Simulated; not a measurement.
Entries from a set of simulations; values are calculated unless marked as measured.

```cif
data_ta2c
_symmetry_space_group_name_H-M 'P 1'
_symmetry_Int_Tables_number 1
_cell_length_a 3.0576
_cell_length_b 3.0576
_cell_length_c 28.6000
_cell_angle_alpha 90.000
_cell_angle_beta 90.000
_cell_angle_gamma 120.000
_cell_volume 231.56
loop_
_atom_site_label
_atom_site_type_symbol
_atom_site_fract_x
_atom_site_fract_y
_atom_site_fract_z
_atom_site_occupancy
C1 C 0.00000 0.00000 0.34965 1
Ta2 Ta 0.33333 0.66667 0.39175 1
Ta3 Ta 0.66667 0.33333 0.30755 1
_calc_subject 'Ta2C monolayer: the cell at rest'
_calc_method 'DFT PBEsol, scalar-relativistic, plane waves, PAW'
_calc_program 'unnamed code'
_calc_settings_of_one_run 'cutoff 420 eV, 18×18×1 k-mesh, Methfessel-Paxton occupations, smearing width 0.15 eV'
_calc_cost '3 runs, 20 s in all on 8 threads of Arm Neoverse V2, shared host (the runs of this entry)'
_calc_notes 'Values taken over the cell’s volume include its vacuum. Spin-orbit coupling is left out, which can matter for the heavy elements here. The starting cell was built on a prototype and not taken from a measurement.'
_calc_space_group_after_relaxation_within_0p01_a 'P-3m1'
_calc_lattice_constant_a '3.058 Å'
_calc_lattice_constant_b '3.058 Å'
_calc_area_per_atom '2.70 Å²'
```

[Logs are printed without paths, hosts, clocks, repeated set-up lines and the standing remarks that a program may print on its own settings, such as how far it seeks lower states.]

[Hosts, paths, dates, database ids (printed as entryN), source tags and the programs' standing remarks are cut or masked in the printed files.]
